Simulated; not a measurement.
## Screened interactions in OsCl2 (1T sheet)

Wanted: the parameters of a Hubbard-Kanamori model for OsCl2 (1T sheet).

Method: non-magnetic LDA, then constrained RPA, plane waves, PAW.

### Step 1. Set-up

The cell holds 3 atoms: 1 Os and 2 Cl. Cell: a = 3.581 Å, b = 3.581 Å, c = 30.112 Å, α = 90.0°, β = 90.0°, γ = 120.0°. Vacuum lies along c.

The structure was relaxed with LDA. The structure was generated from a model, not taken from a measurement. The runs that relaxed it are not among those shown. The program's search for lower electronic states was switched off, so nothing shows that the state found is the lowest. Spin-orbit coupling is left out unless a step names it. The default PAW set here is soft_2. Its files were made with PBE. The Coulomb interaction is cut off across the vacuum.

### Step 2. LDA bands and orbital weights

This step: DFT, LDA, plane waves, PAW.

Input file input.yaml:

```yaml
crystal:
  lattice:
    - [0.0, 2.5319672, 2.5319672]
    - [2.5319672, -2.5319672, 0.0]
    - [17.38503569, 17.38503569, -17.38503569]
  atoms:
    - { symbol: Os, position: [0.0, 0.0, 0.3180797022] }
    - { symbol: Cl, position: [0.3333333333, 0.6666666667, 0.3556983137] }
    - { symbol: Cl, position: [0.6666666667, 0.3333333333, 0.2804610906] }
  periodic: [true, true, false]
kpoints:
  mp_grid: { grid: [6, 6, 1] }
  band_path:
    path:
      - [0.0, 0.0, 0.0]
      - [0.5, 0.0, 0.0]
      - [0.33333333, 0.33333333, 0.0]
      - [0.0, 0.0, 0.0]
    npoints: 10
hamiltonian:
  xc: lda
scf:
  occupations: { method: gaussian, width: 0.08 }
  n_extra_bands: 19
  max_iter: 150
  lower_state_search: "off"
output:
  eigenvalues: true
  forces: true
  stress: true
  fatbands: true
  write_density: true
  write_potential: true
  elf: true
  volumetric_format: npy
```

On the command line:

```console
dft run input.yaml --threads 4 --pin off --max-ram 14745MiB --backend cpu --events-out ev --progress --plain --runs-dir out
```

Numbers of over 12 decimals in the logs are rounded to 6 here.

Output:

```text
scf.n_extra_bands = 19 over 15 filled bands (N_el = 30.0): the run solves 34 bands
Engine: dft, aarch64-unknown-linux-gnu
Pseudopotentials: kind: paw
Pseudopotential: Os, paw, valence charge 16, recommended cutoff 420 eV (normal), Os.paw
Pseudopotential: Cl, paw, valence charge 7, recommended cutoff 420 eV (normal), Cl.paw
Functional definition: SPW92
  exchange = slater_x
  correlation = pw_c
Crystal: 3 atoms, lattice volume = 334.359 Å³
Basis set: ecut = 420 eV, 6455 PW (Γ)
Bands: 34, of which v1, the nominal top of the filled ones, is band 15 counted from 1 (14 counted from 0)
Symmetry: 12 space group operations
Space group: P-3m1 (ITA 164), of the structure as read, at distance tolerance 6.9e-5 Å
k-points: 7 of 36
Non-local potential: Os, projectors of the file, l = 0: 3, l = 1: 2, l = 2: 2, l = 3: 1
Non-local potential: Cl, projectors of the file, l = 0: 2, l = 1: 2, l = 2: 2
PAW form: soft (Blöchl's): semilocal exchange-correlation on the pseudo side does not see the compensation charge
PAW frozen core: Os, regenerated for the run's functional, and the local potential with it (the file was generated under x = pbe(κ = 0.804, μ = 0.219515), c = pbe(β = 0.066725))
PAW frozen core: Cl, regenerated for the run's functional, and the local potential with it (the file was generated under x = pbe(κ = 0.804, μ = 0.219515), c = pbe(β = 0.066725))
PAW one-centre angular grid: Os, 590 points (default); XC on 64 Gauss nodes
PAW one-centre angular grid: Cl, 110 points (default); XC on 64 Gauss nodes
Initial density: superposition of atomic densities (neutral atoms: chi_scale 0, normalization atom), corrected by the library's trained network
Initial wavefunctions: pseudopotential atomic-orbital guess
Functional: x = slater, c = lda
SCF iter   1: F=—  HF=-13206.174337 eV  |F-HF|=—  |Δ(HF+E_count)|=         —  Δρ=5.44e-3  dr2=5.51e-2  ethr=1.77e-3  ⟨swp⟩=11.3  Hψ=1900  notcnv=0  defer=54
preconditioner: auto → none  [insulator: Δε(μ)=1.411 eV  Ē_g=14.472 eV  σ=0.080 eV  W_gap=1.00  n_scr=16 (ndim 8)  ℏωp=9.5 eV  f_vac=0.804  D(μ)=0.00/eV (n_scr^D=0)  ε∞_Penn≈1.4]
SCF iter   2: F=—  HF=-13206.160946 eV  |F-HF|=—  |Δ(HF+E_count)|=   1.34e-2  Δρ=2.19e-3  dr2=6.78e-3  ethr=1.84e-4  ⟨swp⟩=3.1  Hψ=464  notcnv=0  defer=67
SCF iter   3: F=—  HF=-13206.160965 eV  |F-HF|=—  |Δ(HF+E_count)|=   1.91e-5  Δρ=1.03e-3  dr2=2.72e-3  ethr=2.26e-5  ⟨swp⟩=3.1  Hψ=274  notcnv=0  defer=67
SCF iter   4: F=—  HF=-13206.161045 eV  |F-HF|=—  |Δ(HF+E_count)|=   7.92e-5  Δρ=5.39e-4  dr2=1.48e-3  ethr=9.06e-6  ⟨swp⟩=2.9  Hψ=270  notcnv=0  defer=67
SCF iter   5: F=—  HF=-13206.160787 eV  |F-HF|=—  |Δ(HF+E_count)|=   2.58e-4  Δρ=1.08e-4  dr2=3.44e-5  ethr=4.95e-6  ⟨swp⟩=3.0  Hψ=227  notcnv=0  defer=67
SCF iter   6: F=—  HF=-13206.160916 eV  |F-HF|=—  |Δ(HF+E_count)|=   1.29e-4  Δρ=1.51e-5  dr2=4.83e-7  ethr=1.15e-7  ⟨swp⟩=3.1  Hψ=399  notcnv=0  defer=81
SCF iter   7: F=-13206.160917 eV  HF=-13206.160917 eV  |F-HF|=4.28e-8  |Δ(HF+E_count)|=   1.35e-6  Δρ=3.67e-6  dr2=3.50e-8  ethr=3.33e-10  ⟨swp⟩=34.6  Hψ=3200  notcnv=0
SCF 1 converged in 7 iterations: F = -13206.160917 eV  dr2 = 3.50e-8
  greatest PAW one-centre occupation: 1.000 electrons in one spin orbital (limit 2), on the Os atom at site 0 (counted from 0), in its partial waves of l = 0
NSCF: frozen V_eff on 31 k-points
WARN: The output density's exchange-correlation potential varies sharply where the density is thin. Do not read a vacuum level from v_tot or v_xc, or from such a field of the output density. On a cell that repeats whose density bears no net charge and no dipole along the vacuum's axis use v_es (v_loc + v_h of the components); under efield.dipole_correction with no amplitude use v_es + v_field, which holds any externa [...]
SCF converged after 7 iterations
Free energy (F): -13206.160917 eV
Harris-Foulkes:  -13206.160917 eV  (|F-HF|=4.28e-8)
Internal energy: -13206.160917 eV  (E = F + TS)
E sigma→0 (E₀):  -13206.160917 eV
Fermi energy:    -3.941037 eV
--- Per-component energies (eV) ---
  E_band       = -730.531974
  E_kinetic    = 894.432269
  E_local      = -49221.952342  (includes V_loc(G=0)·N_el)
  E_nonlocal   = 65.737525
  E_hartree    = 24136.148910
  E_xc         = -477.197768
  E_vxc        = -527.197453  (∫ρ·V_xc dr)
  E_paw        = -9999.246036  (= ΣΔE_a)
  E_vpaw       = -213.849877  (= ΣTr[D̂ρ^β])
  E_aug_tail   = 0.000125  (compensation charges beyond the density's cutoff)
  E_ewald      = 21395.172683
  E_core_change = 0.743717  (= ΣΔE_core)
  E_smearing   = -0.000000  (= −TS)
  E_closure    = -0.000000  (closes the sum)
  Σ components = -13206.160917   (vs F -13206.160917, Δ=0.00e0)
--- Forces (eV/Å), atoms counted from 1 ---
  atom   1  Os    -0.00000000     0.00000000     0.00000000
  atom   2  Cl     0.00002612     0.00002612    -0.00002612
  atom   3  Cl    -0.00002612    -0.00002612     0.00002612
  max |Σ_I F_I| component: 5.76e-19 eV/Å
--- 2D stress c σ (N/m, compression-positive) ---
        0.001884      -0.000942       0.000942
       -0.000942       0.001884       0.000942
        0.000942       0.000942       0.001884
  P = ½ c Tr σ = 0.0028 N/m
--- Band table (eV; the first three rows and the last of 7) ---
  k-point 0: bands = [... 11 lower, -8.9081, -6.4293, -6.4293, -4.9340, -2.2737, -2.2737, -1.4780 (-1.4780°), -0.5521 (-0.5525°), ... 15 higher]
  k-point 1: bands = [... 11 lower, -8.6923, -6.1949, -5.8229, -4.6906, -3.1914, -2.5767, -0.7345 (-0.7346°), -0.0469 (-0.0482°), ... 15 higher]
  k-point 2: bands = [... 11 lower, -8.9296, -6.1613, -5.3190, -4.9359, -3.0963, -2.5992, -0.2080 (-0.2080°), 0.8232 (0.8231°), ... 15 higher]
  k-point 6: bands = [... 11 lower, -9.9659, -5.9559, -5.0435, -5.0435, -2.8518, -2.8518, 1.1639, 2.3890, ... 15 higher]
  ° read free of the cell's end (the report's vacuum.weakly_bound_levels)
  °? not known for the slab's own: over its row's bound_up_to_ev there, or no deeper under its free states than its continued_xc_part_ev in size
```

The job ended after 6.4 s (4 threads of Arm Neoverse V1, shared host; peak memory 0.59 GiB).

In the SCF lines HF is the Harris–Foulkes energy and dr2 the Hartree energy of the density residual, in eV; the loop may stop once dr2 is under the threshold and the program's other checks hold. Hψ counts applications of the Hamiltonian.

This step gave:

```yaml
filled_bands: 15
gap: 1.283 eV
valence_top_at: k = (0.200, 0.000, 0.000)
conduction_bottom_at: k = (0.250, 0.000, 0.000)
least_direct_gap: 1.313 eV
```

The gap is indirect, with the least direct gap 0.03 eV higher.

Electronic bands along the path, in eV, zero at the Fermi level:

| point | band 12 | band 13 | band 14 | band 15 | band 16 | band 17 | band 18 | band 19 |
| --- | --- | --- | --- | --- | --- | --- | --- | --- |
| Γ | -4.97 | -2.49 | -2.49 | -0.99 | 1.67 | 1.67 | 2.46 | 3.39 |
| halfway | -4.73 | -2.22 | -1.52 | -0.75 | 0.56 | 1.25 | 3.83 | 4.12 |
| M | -5.45 | -2.24 | -1.50 | -1.41 | 1.59 | 1.61 | 4.09 | 4.25 |
| halfway | -5.59 | -1.93 | -1.38 | -1.33 | 1.19 | 1.42 | 4.52 | 5.19 |
| K | -6.02 | -2.01 | -1.10 | -1.10 | 1.09 | 1.09 | 5.11 | 6.33 |
| halfway | -4.74 | -1.89 | -1.53 | -0.91 | 0.79 | 0.82 | 4.42 | 4.53 |
| Γ | -4.97 | -2.49 | -2.49 | -0.99 | 1.67 | 1.67 | 2.46 | 3.39 |

Of the projections kept (Os 5d, Cl 3p), the largest for each band there; the rest of the weight can lie on other orbitals:

| point | band 12 | band 13 | band 14 | band 15 | band 16 | band 17 | band 18 | band 19 |
| --- | --- | --- | --- | --- | --- | --- | --- | --- |
| Γ | Cl 3p 0.99 | Os 5d 0.97 | Os 5d 0.97 | Os 5d 0.68 | Os 5d 0.55 | Os 5d 0.55 | Cl 3p 0.09 | - |
| M | Cl 3p 0.99 | Os 5d 0.76 | Os 5d 0.94 | Os 5d 0.99 | Os 5d 0.67 | Os 5d 0.59 | Cl 3p 0.18 | - |
| K | Cl 3p 0.98 | Os 5d 0.97 | Os 5d 0.82 | Os 5d 0.82 | Os 5d 0.63 | Os 5d 0.63 | Cl 3p 0.21 | - |
| Γ | Cl 3p 0.99 | Os 5d 0.97 | Os 5d 0.97 | Os 5d 0.68 | Os 5d 0.55 | Os 5d 0.55 | Cl 3p 0.09 | - |

Valence density in the ca plane at fractional y = 0.333, with atoms of Cl within 0.2 Å of it. It is the smooth field of the valence electrons, not physical close to the nuclei.

Values in e/Å³, 5 rows by 16 columns, each cell a mean:
```
0.0 0.0 0.0 0.0 0.0 0.0 0.2 1.1 0.5 0.2 0.1 0.0 0.0 0.0 0.0 0.0
0.0 0.0 0.0 0.0 0.0 0.0 0.6 1.2 0.8 0.1 0.0 0.0 0.0 0.0 0.0 0.0
0.0 0.0 0.0 0.0 0.0 0.0 0.3 1.2 0.5 0.1 0.0 0.0 0.0 0.0 0.0 0.0
0.0 0.0 0.0 0.0 0.0 0.0 0.0 0.2 0.5 0.5 0.2 0.0 0.0 0.0 0.0 0.0
0.0 0.0 0.0 0.0 0.0 0.0 0.0 0.2 0.5 0.5 0.2 0.0 0.0 0.0 0.0 0.0
```
Columns run along c (16.0 Å, from fractional 0.03 to 0.56 of the cell), rows up along a (3.6 Å). Atoms in or near the plane, at fractional coordinates: Cl at (0.28, 0.67).

Electrostatic potential energy in the ca plane at fractional y = 0.333, with atoms of Cl within 0.2 Å of it. With pseudopotentials it is smooth inside the atoms' cores, unlike the true potential.

Ten even steps from '0' (-28 eV) to '9' (0 eV), each cell a mean:
```
99999999999999999986446788899999999999999999
99999999999999999960002789999999999999999999
99999999999999999830000589999999999999999999
99999999999999999840000689999999999999999999
99999999999999999973114788999999999999999999
99999999999999999998777777889999999999999999
99999999999999999999987556778999999999999999
99999999999999999999986545678999999999999999
99999999999999999999887667788999999999999999
```
Columns run along c (16.0 Å, from fractional 0.03 to 0.56 of the cell; values clipped at the 3rd and 97th percentile), rows up along a (3.6 Å). Atoms in or near the plane, at fractional coordinates: Cl at (0.28, 0.67).

### Step 3. Constrained RPA: Os eg, bands c1 to c2, 6×6×1 mesh, medium accuracy

Constrained RPA screens the interaction with every transition except those inside the target bands, which a later many-body model would treat itself.

This step: constrained RPA on LDA, plane waves, PAW.

input.yaml, the sections that differ from step 2:

```yaml
kpoints:
  mp_grid: { grid: [6, 6, 1] }
output:
  crpa:
    kmesh: [6, 6, 1]
    target_bands: [c1, c2]
    projections: [{ species: Os, l: d, shell: 5, orbitals: [dz2, dx2-y2] }]
  local_orbitals:
    kmesh: [12, 12, 1]
    orbitals: [{ species: Os, l: d, shell: 5, orbitals: [dz2, dx2-y2] }]
    window: { bands: [c1, c2] }
    seedname: lo
# crystal, hamiltonian, scf: as in step 2
```

Output:

```text
[...]
Crystal: 3 atoms, lattice volume = 334.359 Å³
Basis set: ecut = 420 eV, 6455 PW (Γ)
Bands: 34, of which v1, the nominal top of the filled ones, is band 15 counted from 1 (14 counted from 0)
Symmetry: 12 space group operations
[...]
k-points: 7 of 36
[...]
SCF iter   1: F=—  HF=-13206.174441 eV  |F-HF|=—  |Δ(HF+E_count)|=         —  Δρ=5.44e-3  dr2=5.51e-2  ethr=1.77e-3  ⟨swp⟩=11.3  Hψ=1900  notcnv=0  defer=54
[...]
SCF iter   7: F=-13206.160917 eV  HF=-13206.160917 eV  |F-HF|=4.37e-8  |Δ(HF+E_count)|=   1.37e-6  Δρ=3.56e-6  dr2=3.23e-8  ethr=3.33e-10  ⟨swp⟩=23.3  Hψ=2238  notcnv=0
SCF 1 converged in 7 iterations: F = -13206.160917 eV  dr2 = 3.23e-8
[...]
NSCF: frozen V_eff on 22 k-points
[...]
cRPA screening: q 1/36
cRPA screening: q 2/36
cRPA screening: q 8/36 (q-point 3)
cRPA screening: q 14/36 (q-point 4)
cRPA screening: q 17/36 (q-point 8)
cRPA screening: q 23/36 (q-point 9)
cRPA screening: q 35/36 (q-point 15)
SCF converged after 7 iterations
Free energy (F): -13206.160917 eV
[...]
Internal energy: -13206.160917 eV  (E = F + TS)
E sigma→0 (E₀):  -13206.160917 eV
Fermi energy:    -3.941044 eV
[...]
--- Band table (eV; the first three rows and the last of 7) ---
  k-point 0: bands = [... 11 lower, -8.9081, -6.4293, -6.4293, -4.9340, -2.2737, -2.2737, -1.4780 (-1.4780°), -0.5521 (-0.5525°), ... 15 higher]
  k-point 1: bands = [... 11 lower, -8.6923, -6.1949, -5.8229, -4.6906, -3.1914, -2.5767, -0.7345 (-0.7346°), -0.0469 (-0.0482°), ... 15 higher]
  k-point 2: bands = [... 11 lower, -8.9296, -6.1613, -5.3190, -4.9359, -3.0963, -2.5992, -0.2080 (-0.2080°), 0.8232 (0.8231°), ... 15 higher]
  k-point 6: bands = [... 11 lower, -9.9659, -5.9559, -5.0435, -5.0435, -2.8518, -2.8518, 1.1639, 2.3890, ... 15 higher]
  ° read free of the cell's end (the report's vacuum.weakly_bound_levels)
[...]
--- cRPA (band scheme, projected local orbitals): target bands 16..17 (1-based), 2 Wannier function(s), 6×6×1 mesh, 34 bands' worth read of 39 solved, ecut_chi 136.0 eV, v(q+G=0) probe_charge, pair densities all_electron ---
  χ-basis size per q: N_G = 1182..1236
  window electrons = 0.0000, filled by tetrahedron_uncorrected; constrained ε̄⁻¹(q = 0, 0) head = 0.601038; min gauge Gram eig = 0.4790
  Kanamori averages over each shell's own Wannier functions (sites counted from 0, functions from 1):
    Site 0, 5D, 2 of 5 d orbitals (Wannier functions 1, 2; wannier90's mr 1, 4):
      screened: U = 2.4110 eV, U' = 1.9273 eV, J = 0.2419 eV
      screened, to within: U = 5.3e-3 eV, U' = 5.3e-3 eV, J = 5.3e-4 eV
      bare: V = 9.0105 eV, V' = 8.1948 eV, J = 0.4078 eV
  Hermiticity witness max|P − P†| over intra, direct and exchange elements: 1.33e-14 eV (screened), 7.24e-18 eV (bare)
  Reality witness max|Im| over intra, direct and exchange elements: 3.91e-17 eV (screened), 7.78e-18 eV (bare)
```

Wall time 70 s (4 threads); peak memory 1.8 GiB.

Numbers from this step:

```yaml
u: 2.411 eV
u_prime_inter_orbital: 1.927 eV
j: 0.2419 eV
bare_v: 9.010 eV
bare_j: 0.4078 eV
stated_bound_on_u: 0.005265 eV
u_over_bare_v: 0.2676
electrons_in_the_window: 0
head_of_the_constrained_inverse_dielectric_matrix: 0.6010
least_eigenvalue_of_the_projection_s_overlap: 0.4790
target_functions: 2
bands_in_the_sums: 34
r_m_s_miss_of_the_model_bands: 0.001183 eV
width_of_the_target_bands: 1.106 eV
weight_of_the_projected_orbitals_in_the_window: 0.5984
```

On the Os eg shell, screening brings the on-site interaction from 9.0 eV down to U = 2.41 eV.

Kanamori averages over each shell's functions. Crpa shells, by row:

| site | element | shell | orbitals | U (eV) | U' (eV) | J (eV) | bare V (eV) | bare V' (eV) | bare J (eV) | bound on U (eV) |
| --- | --- | --- | --- | --- | --- | --- | --- | --- | --- | --- |
| 1 | Os | 5D | 2 | 2.411 | 1.927 | 0.2419 | 9.01 | 8.195 | 0.4078 | 0.005265 |

Density-density elements U_iijj, eV. U matrix, by row:

| orbital | Os1 dz2 | Os1 dx2-y2 |
| --- | --- | --- |
| Os1 dz2 | 2.411 | 1.927 |
| Os1 dx2-y2 | 1.927 | 2.411 |

Exchange elements U_ijji, eV. J matrix, by row:

| orbital | Os1 dz2 | Os1 dx2-y2 |
| --- | --- | --- |
| Os1 dz2 | - | 0.242 |
| Os1 dx2-y2 | 0.242 | - |

Projected local orbitals of the target window. The electronic bands at the labelled points (eV, zero at the Fermi level; # counts the bands kept):

| point | #1 | #2 |
| --- | --- | --- |
| Γ | 1.67 | 1.67 |
| halfway | 0.56 | 1.25 |
| M | 1.59 | 1.61 |
| halfway | 1.19 | 1.42 |
| K | 1.09 | 1.09 |
| halfway | 0.79 | 0.82 |
| Γ | 1.67 | 1.67 |

The same for Kohn-Sham, solved directly:

| point | #1 | #2 |
| --- | --- | --- |
| Γ | 1.67 | 1.67 |
| M | 1.59 | 1.61 |
| K | 1.09 | 1.09 |
| Γ | 1.67 | 1.67 |

The first set of electronic bands as a text plot (rows in eV):

```
    1.6 |***                                                    *
    1.6 |                 *****                              ***
    1.6 |                      *
    1.5 | ****          ****   ***
    1.5 |                         *                        *****
    1.4 |     **                ** *
    1.4 |             **            *
    1.3 |       **                           **
    1.3 |         ****            *  *
    1.2 |               **            **   **  ***       **
    1.2 |   **                     *
    1.1 |                               *
    1.1 |                           *    **                **
    1.0 |                            ****         **
    1.0 |                                  **
    1.0 |             **                              ***
    0.9 |                                    **
    0.9 |                                      ***
    0.8 |     **                                  ****
    0.8 |                                                **
    0.7 |
    0.7 |           **                                ***
    0.6 |       **
    0.6 |         **
         Γ                   M           K                      Γ
```

Onsite levels, by row:

| orbital | level less Fermi level (eV) |
| --- | --- |
| Os1 dz2 | 1.133 |
| Os1 dx2-y2 | 1.133 |

Largest distinct elements between sites. Hoppings, by row:

| from | to | cell | distance (Å) | t (eV) |
| --- | --- | --- | --- | --- |
| Os1 dx2-y2 | Os1 dx2-y2 | 0 -2 0 | 7.161 | 0.149 |
| Os1 dz2 | Os1 dz2 | -2 -2 0 | 7.161 | 0.1139 |
| Os1 dz2 | Os1 dx2-y2 | 2 0 0 | 7.161 | 0.0609 |
| Os1 dx2-y2 | Os1 dx2-y2 | 2 0 0 | 7.161 | 0.0436 |
| Os1 dz2 | Os1 dz2 | 0 1 0 | 3.581 | -0.0358 |
| Os1 dz2 | Os1 dz2 | -2 -1 0 | 6.202 | 0.0312 |
| Os1 dx2-y2 | Os1 dx2-y2 | -1 -1 0 | 3.581 | -0.0299 |
| Os1 dx2-y2 | Os1 dx2-y2 | -1 1 0 | 6.202 | 0.0267 |
| Os1 dz2 | Os1 dz2 | 1 0 0 | 3.581 | -0.0182 |
| Os1 dz2 | Os1 dz2 | 1 2 0 | 6.202 | 0.0177 |
| Os1 dx2-y2 | Os1 dx2-y2 | 2 1 0 | 6.202 | 0.0131 |
| Os1 dx2-y2 | Os1 dx2-y2 | 0 -1 0 | 3.581 | -0.0123 |

[end of part 1 of 3]

[Paths, hosts, dates, memory and timing lines, banners, echoed tables and standing remarks are left out of the program output.]

[Logs are printed without paths, hosts, clocks, repeated set-up lines and the standing remarks that a program may print on its own settings, such as how far it seeks lower states.]

[Runs of the session that timed out or met a known fault of the program may be left out.]

[Hosts, paths, dates, database ids (printed as entryN), source tags and the programs' standing remarks are cut or masked in the printed files.]
